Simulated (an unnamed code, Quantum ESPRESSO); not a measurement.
# Ru (P6_3/mmc): electron–phonon coupling with Quantum ESPRESSO, part 2 of 4

Each step names its level of theory.

So far. Step 2 (Relaxing tightly for phonons): The largest force is now zero by symmetry and the largest stress component 0.0011 GPa. Step 3 (Second program, ground state): With these potentials, mesh and smearing the cell is at -0.33 GPa. The relaxed cell has a = 2.720, c = 4.297 Å (conventional setting).

**4. Second program, linear response: Fermi–Dirac smearing of 0.1 eV**

Level of this step: DFT PBE, scalar-relativistic, plane waves, GBRV ultrasoft pseudopotentials (Quantum ESPRESSO).

ph.x gives each mode's frequency and linewidth; λ of a mode follows from Gaussian double-delta sums over the k mesh, here at four widths.

ph.in

```
phonons and couplings
 &inputph
    prefix='x',
    outdir='./tmp',
    tr2_ph=1.0d-15,
    fildyn='x.dyn',
    fildvscf='dvscf',
    ldisp=.true.,
    nq1=3,
    nq2=3,
    nq3=2,
    electron_phonon='simple',
    el_ph_ngauss=0,
    el_ph_sigma=0.00734986,
    el_ph_nsigma=4,
    alpha_mix(1)=0.5,
    amass(1)=101.07,
 /
```

On the command line:

```bash
OMP_NUM_THREADS=1 mpirun -n 4 ph.x -nk 4 -in ph.in > ph.x.log
```

What it wrote:

```text
[banner, memory and clock lines left out]
Program PHONON v.7.5

     ./tmp/x.save/

     IMPORTANT: XC functional enforced from input :
     Exchange-correlation= PBE
                           (   1   4   3   4   0   0   0)
     Any further DFT definition will be discarded
     Please, verify this is what you really want

     G-vector sticks info

     Check: negative core charge=   -0.000001

     negative rho (up, down):  1.483E-01 0.000E+00
     Reading collected, re-writing distributed wavefunctions in ./tmp/

     Dynamical matrices for ( 3, 3, 2)  uniform grid of q-points
     (   6 q-points):
       N         xq(1)         xq(2)         xq(3)
       1   0.000000000   0.000000000   0.000000000
       2   0.000000000   0.000000000  -0.316490400
       3   0.000000000   0.384900179   0.000000000
       4   0.000000000   0.384900179  -0.316490400
       5   0.333333333   0.577350269   0.000000000
       6   0.333333333   0.577350269  -0.316490400

     Number and degeneracy of irreps per q-point
       N         xq(1)         xq(2)         xq(3)   N irreps
       1   0.000000000   0.000000000   0.000000000       4
        1   2   1   2
       2   0.000000000   0.000000000  -0.316490400       2
        2   4
       3   0.000000000   0.384900179   0.000000000       6
     No degeneracy
       4   0.000000000   0.384900179  -0.316490400       6
     No degeneracy
       5   0.333333333   0.577350269   0.000000000       4
        1   1   2   2
       6   0.333333333   0.577350269  -0.316490400       3
        2   2   2

     Saving dvscf to file. Distribute only q points, not irreducible representations.

     Calculation of q =    0.0000000   0.0000000   0.0000000

     phonons and couplings

     bravais-lattice index     =            4
     lattice parameter (alat)  =       5.1393  a.u.
     unit-cell volume          =     185.7187 (a.u.)^3
     number of atoms/cell      =            2
     number of atomic types    =            1
     kinetic-energy cut-off    =      45.0000  Ry
     charge density cut-off    =     360.0000  Ry
     convergence threshold     =      1.0E-15
     beta                      =       0.5000
     number of iterations used =            4
     Exchange-correlation= PBE
                           (   1   4   3   4   0   0   0)

     celldm(1)=    5.13931  celldm(2)=    0.00000  celldm(3)=    1.57983
     celldm(4)=    0.00000  celldm(5)=    0.00000  celldm(6)=    0.00000

     crystal axes: (cart. coord. in units of alat)
               a(1) = (  1.0000  0.0000  0.0000 )
               a(2) = ( -0.5000  0.8660  0.0000 )
               a(3) = (  0.0000  0.0000  1.5798 )

     reciprocal axes: (cart. coord. in units 2 pi/alat)
               b(1) = (  1.0000  0.5774 -0.0000 )
               b(2) = (  0.0000  1.1547  0.0000 )
               b(3) = (  0.0000 -0.0000  0.6330 )

     Atoms inside the unit cell:

     Cartesian axes

     site n.  atom      mass           positions (alat units)
        1  Ru    101.0700   tau(    1) = (   -0.00000    0.57735    0.39496  )
        2  Ru    101.0700   tau(    2) = (    0.50000    0.28868    1.18487  )

     Computing dynamical matrix for
                    q = (   0.0000000   0.0000000   0.0000000 )

     25 Sym.Ops. (with q -> -q+G )

     G cutoff =  240.8536  (  21433 G-vectors)     FFT grid: ( 32, 32, 50)
     G cutoff =  120.4268  (   7535 G-vectors)  smooth grid: ( 24, 24, 36)

     number of k points=    95  Fermi-Dirac smearing, width (Ry)=  0.0073

     PseudoPot. # 1 for Ru read from file:
     ./pseudo/Ru.upf
     Pseudo is Ultrasoft + core correction, Zval = 16.0
     Using radial grid of  967 points,  6 beta functions with:
                l(1) =   0
                l(2) =   0
                l(3) =   1
                l(4) =   1
                l(5) =   2
                l(6) =   2
     Q(r) pseudized with  8 coefficients,  rinner =    1.300   1.300   1.300
                                                       1.300   1.300

     Mode symmetry, D_6h(6/mmm) point group:

     Atomic displacements:
     There are    4 irreducible representations

     Representation     1      1 modes -  To be done

     Representation     2      2 modes -  To be done

     Representation     3      1 modes -  To be done

     Representation     4      2 modes -  To be done

     Alpha used in Ewald sum =   2.8000

     negative rho (up, down):  1.483E-01 0.000E+00

     Representation #   1 mode #   1

     Self-consistent Calculation

     Pert. #  1: Fermi energy shift (Ry) =    -5.7824E-19    -9.5662E-43

      thresh= 1.000E-02 alpha_mix =  0.500 |ddv_scf|^2 =  9.286E-04

     Pert. #  1: Fermi energy shift (Ry) =    -5.7824E-19    -3.8265E-42

      thresh= 3.047E-03 alpha_mix =  0.500 |ddv_scf|^2 =  4.022E-04

     Pert. #  1: Fermi energy shift (Ry) =    -2.2588E-21     1.5306E-41

      thresh= 2.005E-03 alpha_mix =  0.500 |ddv_scf|^2 =  1.222E-07

     Pert. #  1: Fermi energy shift (Ry) =    -1.8070E-20     4.7831E-43

      thresh= 3.496E-05 alpha_mix =  0.500 |ddv_scf|^2 =  3.090E-09

     Pert. #  1: Fermi energy shift (Ry) =     1.8070E-20    -1.1958E-43

      thresh= 5.558E-06 alpha_mix =  0.500 |ddv_scf|^2 =  9.522E-11

     Pert. #  1: Fermi energy shift (Ry) =     0.0000E+00     1.1958E-43

      thresh= 9.758E-07 alpha_mix =  0.500 |ddv_scf|^2 =  9.758E-13

     Pert. #  1: Fermi energy shift (Ry) =    -1.8070E-20     5.9789E-44

      thresh= 9.878E-08 alpha_mix =  0.500 |ddv_scf|^2 =  4.124E-15

     Pert. #  1: Fermi energy shift (Ry) =    -1.8070E-20     5.9789E-44

      thresh= 6.422E-09 alpha_mix =  0.500 |ddv_scf|^2 =  6.667E-16

     End of self-consistent calculation

     Convergence has been achieved

     Representation #   2 modes #   2   3

     Self-consistent Calculation

     Pert. #  1: Fermi energy shift (Ry) =     8.6736E-19     0.0000E+00
     Pert. #  2: Fermi energy shift (Ry) =    -8.6736E-19     3.3482E-42

      thresh= 1.000E-02 alpha_mix =  0.500 |ddv_scf|^2 =  7.340E-06

     Pert. #  1: Fermi energy shift (Ry) =    -7.2280E-19     1.1958E-42
     Pert. #  2: Fermi energy shift (Ry) =    -1.3010E-18     1.1958E-42

      thresh= 2.709E-04 alpha_mix =  0.500 |ddv_scf|^2 =  1.668E-07

     Pert. #  1: Fermi energy shift (Ry) =    -7.2280E-20     1.9132E-42
     Pert. #  2: Fermi energy shift (Ry) =    -6.5052E-19     9.5662E-42

      thresh= 4.084E-05 alpha_mix =  0.500 |ddv_scf|^2 =  3.427E-09

     Pert. #  1: Fermi energy shift (Ry) =    -2.8912E-19     0.0000E+00
     Pert. #  2: Fermi energy shift (Ry) =    -5.0596E-19    -1.6741E-42

      thresh= 5.854E-06 alpha_mix =  0.500 |ddv_scf|^2 =  5.378E-11

[...]
number of electrons       =        32.00
     number of Kohn-Sham states=           26
     kinetic-energy cutoff     =      45.0000  Ry
     charge density cutoff     =     360.0000  Ry
     Exchange-correlation= PBE
                           (   1   4   3   4   0   0   0)

     celldm(1)=   5.139314  celldm(2)=   0.000000  celldm(3)=   1.579827
     celldm(4)=   0.000000  celldm(5)=   0.000000  celldm(6)=   0.000000

     crystal axes: (cart. coord. in units of alat)
               a(1) = (   1.000000   0.000000   0.000000 )
               a(2) = (  -0.500000   0.866025   0.000000 )
               a(3) = (   0.000000   0.000000   1.579827 )

     reciprocal axes: (cart. coord. in units 2 pi/alat)
               b(1) = (  1.000000  0.577350 -0.000000 )
               b(2) = (  0.000000  1.154701  0.000000 )
               b(3) = (  0.000000 -0.000000  0.632981 )

     PseudoPot. # 1 for Ru read from file:
     ./pseudo/Ru.upf
     Pseudo is Ultrasoft + core correction, Zval = 16.0
     Using radial grid of  967 points,  6 beta functions with:
[...]
l(5) =   2
                l(6) =   2
     Q(r) pseudized with  8 coefficients,  rinner =    1.300   1.300   1.300
                                                       1.300   1.300

     atomic species   valence    mass     pseudopotential
     Ru               16.00   101.07000     Ru( 1.00)

     24 Sym. Ops., with inversion, found

   Cartesian axes

     site n.     atom                  positions (alat units)
         1        Ru     tau(   1) = (  -0.0000000   0.5773503   0.3949567  )
         2        Ru     tau(   2) = (   0.5000000   0.2886751   1.1848701  )

     number of k points=   310  Fermi-Dirac smearing, width (Ry)=  0.0073

     Number of k-points >= 100: set verbosity='high' to print them.

     Dense  grid:    21433 G-vectors     FFT dimensions: (  32,  32,  50)

     Smooth grid:     7535 G-vectors     FFT dimensions: (  24,  24,  36)

     Check: negative core charge=   -0.000001

     The potential is recalculated from file :
     ./tmp/_ph0/x.q_6/x.save/charge-density

     negative rho (up, down):  1.483E-01 0.000E+00
     Starting wfcs are   26 atomic wfcs

     Band Structure Calculation
     Davidson diagonalization with overlap

     ethr =  3.13E-11,  avg # of iterations = 12.2

     End of band structure calculation

     Number of k-points >= 100: set verbosity='high' to print the bands.

     the Fermi energy is    23.3953 ev

     Writing config to output data dir ./tmp/_ph0/x.q_6/x.save/ :
     XML data file

     phonons and couplings

     bravais-lattice index     =            4
     lattice parameter (alat)  =       5.1393  a.u.
     unit-cell volume          =     185.7187 (a.u.)^3
     number of atoms/cell      =            2
     number of atomic types    =            1
     kinetic-energy cut-off    =      45.0000  Ry
     charge density cut-off    =     360.0000  Ry
     convergence threshold     =      1.0E-15
     beta                      =       0.5000
     number of iterations used =            4
     Exchange-correlation= PBE
                           (   1   4   3   4   0   0   0)

     celldm(1)=    5.13931  celldm(2)=    0.00000  celldm(3)=    1.57983
     celldm(4)=    0.00000  celldm(5)=    0.00000  celldm(6)=    0.00000

     crystal axes: (cart. coord. in units of alat)
               a(1) = (  1.0000  0.0000  0.0000 )
               a(2) = ( -0.5000  0.8660  0.0000 )
               a(3) = (  0.0000  0.0000  1.5798 )

     reciprocal axes: (cart. coord. in units 2 pi/alat)
               b(1) = (  1.0000  0.5774 -0.0000 )
               b(2) = (  0.0000  1.1547  0.0000 )
               b(3) = (  0.0000 -0.0000  0.6330 )

     Atoms inside the unit cell:

     Cartesian axes

     site n.  atom      mass           positions (alat units)
        1  Ru    101.0700   tau(    1) = (   -0.00000    0.57735    0.39496  )
        2  Ru    101.0700   tau(    2) = (    0.50000    0.28868    1.18487  )

     Computing dynamical matrix for
                    q = (   0.3333333   0.5773503  -0.3164904 )

     12 Sym.Ops. (no q -> -q+G )

     G cutoff =  240.8536  (  21433 G-vectors)     FFT grid: ( 32, 32, 50)
     G cutoff =  120.4268  (   7535 G-vectors)  smooth grid: ( 24, 24, 36)

     number of k points=   310  Fermi-Dirac smearing, width (Ry)=  0.0073

     PseudoPot. # 1 for Ru read from file:
     ./pseudo/Ru.upf
     Pseudo is Ultrasoft + core correction, Zval = 16.0
     Using radial grid of  967 points,  6 beta functions with:
                l(1) =   0
                l(2) =   0
                l(3) =   1
                l(4) =   1
                l(5) =   2
                l(6) =   2
     Q(r) pseudized with  8 coefficients,  rinner =    1.300   1.300   1.300
                                                       1.300   1.300

     Atomic displacements:
     There are    3 irreducible representations

     Representation     1      2 modes -  To be done

     Representation     2      2 modes -  To be done

     Representation     3      2 modes -  To be done

     Alpha used in Ewald sum =   2.8000

     negative rho (up, down):  1.483E-01 0.000E+00

     Representation #   1 modes #   1   2

     Self-consistent Calculation

[...]
End of self-consistent calculation

     Convergence has been achieved

     Representation #   2 modes #   3   4

     Self-consistent Calculation

[...]
End of self-consistent calculation

     Convergence has been achieved

     Representation #   3 modes #   5   6

     Self-consistent Calculation

      thresh= 1.000E-02 alpha_mix =  0.500 |ddv_scf|^2 =  6.196E-05

      thresh= 7.872E-04 alpha_mix =  0.500 |ddv_scf|^2 =  7.868E-06

      thresh= 2.805E-04 alpha_mix =  0.500 |ddv_scf|^2 =  1.856E-08

      thresh= 1.362E-05 alpha_mix =  0.500 |ddv_scf|^2 =  1.207E-09

      thresh= 3.474E-06 alpha_mix =  0.500 |ddv_scf|^2 =  8.213E-12

      thresh= 2.866E-07 alpha_mix =  0.500 |ddv_scf|^2 =  4.748E-13

      thresh= 6.890E-08 alpha_mix =  0.500 |ddv_scf|^2 =  1.641E-14

      thresh= 1.281E-08 alpha_mix =  0.500 |ddv_scf|^2 =  6.125E-16

     End of self-consistent calculation

     Convergence has been achieved

     Number of q in the star =    2
     List of q in the star:
          1   0.333333333   0.577350269  -0.316490400
          2  -0.333333333  -0.577350269   0.316490400

     Diagonalizing the dynamical matrix

     q = (    0.333333333   0.577350269  -0.316490400 )

 **************************************************************************
     freq (    1) =       5.144082 [THz] =     171.588102 [cm-1]
     freq (    2) =       5.144082 [THz] =     171.588102 [cm-1]
     freq (    3) =       6.966621 [THz] =     232.381469 [cm-1]
     freq (    4) =       6.966621 [THz] =     232.381469 [cm-1]
     freq (    5) =       6.990742 [THz] =     233.186046 [cm-1]
     freq (    6) =       6.990742 [THz] =     233.186046 [cm-1]
 **************************************************************************

     Gaussian Broadening:   0.007 Ry, ngauss=   0
     DOS = 11.543512 states/spin/Ry/Unit Cell at Ef= 23.401432 eV
     double delta at Ef =220.033324
[...]
Gaussian Broadening:   0.015 Ry, ngauss=   0
     DOS = 10.000591 states/spin/Ry/Unit Cell at Ef= 23.397113 eV
     double delta at Ef =216.763891
[...]
Gaussian Broadening:   0.022 Ry, ngauss=   0
     DOS = 10.194900 states/spin/Ry/Unit Cell at Ef= 23.393112 eV
     double delta at Ef =237.186855
[...]
lambda(    5)=  0.0612   gamma=   29.14 GHz
     lambda(    6)=  0.0612   gamma=   29.14 GHz

     Gaussian Broadening:   0.029 Ry, ngauss=   0
     DOS = 10.843348 states/spin/Ry/Unit Cell at Ef= 23.389566 eV
     double delta at Ef =265.884059
     lambda(    1)=  0.1099   gamma=   30.12 GHz
     lambda(    2)=  0.1099   gamma=   30.12 GHz
     lambda(    3)=  0.0809   gamma=   40.67 GHz
     lambda(    4)=  0.0809   gamma=   40.67 GHz
     lambda(    5)=  0.0662   gamma=   33.49 GHz
     lambda(    6)=  0.0662   gamma=   33.49 GHz
```

Numbers from this step:

* highest frequency, solved or plainly interpolated: 255.8 cm⁻¹
* omega log against width: 24.3, 23.99, 23.9, 23.84 meV, at widths 0.1 to 0.4 eV

As ph.x prints them, no sum rule imposed; at the zone centre the sum is no linewidth. Double-delta sums:

```csv
q1,q2,q3,star,mode,omega (meV),"lambda_q, sigma 0.1 eV","lambda_q, sigma 0.2 eV","lambda_q, sigma 0.3 eV","lambda_q, sigma 0.4 eV",half width at sigma 0.2 (meV)
0,0,0,1,1,0.2026,0,0,0,0,0
0,0,0,1,2,0.2026,0,0,0,0,0
0,0,0,1,3,0.4847,0,0,0,0,0
0,0,0,1,4,23.89,0.6025,0.3101,0.2005,0.1444,0.4086
0,0,0,1,5,23.89,0.6025,0.3101,0.2005,0.1444,0.4086
0,0,0,1,6,31.4,0.0993,0.0481,0.0418,0.045,0.1096
0,0,0.5,1,1,16.91,0.0237,0.0213,0.0278,0.0345,0.01406
0,0,0.5,1,2,16.91,0.0237,0.0213,0.0278,0.0345,0.01406
0,0,0.5,1,3,16.91,0.0237,0.0213,0.0278,0.0345,0.01406
0,0,0.5,1,4,16.91,0.0237,0.0213,0.0278,0.0345,0.01406
0,0,0.5,1,5,25.78,0.0525,0.0577,0.0581,0.0536,0.08859
0,0,0.5,1,6,25.78,0.0525,0.0577,0.0581,0.0536,0.08859
0,0.3333,0,6,1,16.63,0.1212,0.0813,0.0736,0.0725,0.05194
0,0.3333,0,6,2,18.65,0.0461,0.047,0.0534,0.057,0.03772
0,0.3333,0,6,3,25.51,0.0381,0.0845,0.1204,0.1354,0.1269
0,0.3333,0,6,4,26.85,0.1024,0.0681,0.0655,0.0666,0.1133
0,0.3333,0,6,5,26.88,0.0203,0.0224,0.0288,0.0362,0.03739
0,0.3333,0,6,6,29,0.1764,0.1158,0.1044,0.0982,0.2248
0,0.3333,0.5,6,1,20.32,0.1218,0.0849,0.0944,0.1006,0.08089
0,0.3333,0.5,6,2,20.32,0.1218,0.0849,0.0944,0.1006,0.08089
0,0.3333,0.5,6,3,22.92,0.0635,0.0423,0.0436,0.0469,0.05128
0,0.3333,0.5,6,4,22.92,0.0635,0.0423,0.0436,0.0469,0.05128
0,0.3333,0.5,6,5,31.68,0.047,0.0319,0.0381,0.0417,0.0739
0,0.3333,0.5,6,6,31.68,0.047,0.0319,0.0381,0.0417,0.0739
0.3333,0.3333,0,2,1,21.65,0.0086,0.0533,0.0917,0.1257,0.05761
0.3333,0.3333,0,2,2,21.65,0.0086,0.0533,0.0917,0.1257,0.05761
0.3333,0.3333,0,2,3,25.33,0.2591,0.1558,0.1369,0.1287,0.2309
0.3333,0.3333,0,2,4,25.33,0.2591,0.1558,0.1369,0.1287,0.2309
0.3333,0.3333,0,2,5,25.61,8.00e-4,0.0239,0.0691,0.0967,0.03623
0.3333,0.3333,0,2,6,31.71,0.3399,0.1601,0.1076,0.085,0.3718
0.3333,0.3333,0.5,2,1,21.27,0.0947,0.1312,0.1197,0.1099,0.1371
0.3333,0.3333,0.5,2,2,21.27,0.0947,0.1312,0.1197,0.1099,0.1371
0.3333,0.3333,0.5,2,3,28.81,0.0623,0.0642,0.0733,0.0809,0.1231
0.3333,0.3333,0.5,2,4,28.81,0.0623,0.0642,0.0733,0.0809,0.1231
0.3333,0.3333,0.5,2,5,28.91,0.071,0.0598,0.0612,0.0662,0.1154
0.3333,0.3333,0.5,2,6,28.91,0.071,0.0598,0.0612,0.0662,0.1154
```

Mean over the q mesh without its centre; few wavevectors enter, so none of the widths can be taken as converged. The coupling constant λ, lambda by Gaussian width:

```csv
Gaussian width (eV),"coupling constant λ, lambda"
0.100,0.510
0.200,0.403
0.300,0.429
0.400,0.454
```

λ runs from 0.510 at 0.1 eV to 0.454 at 0.4 eV.

(Continued in part 3 of 4.)

[Logs are printed without paths, hosts, clocks, repeated set-up lines and the standing remarks that a program may print on its own settings, such as how far it seeks lower states.]

[Hosts, paths, dates, database ids (printed as entryN), source tags and the programs' standing remarks are cut or masked in the printed files.]
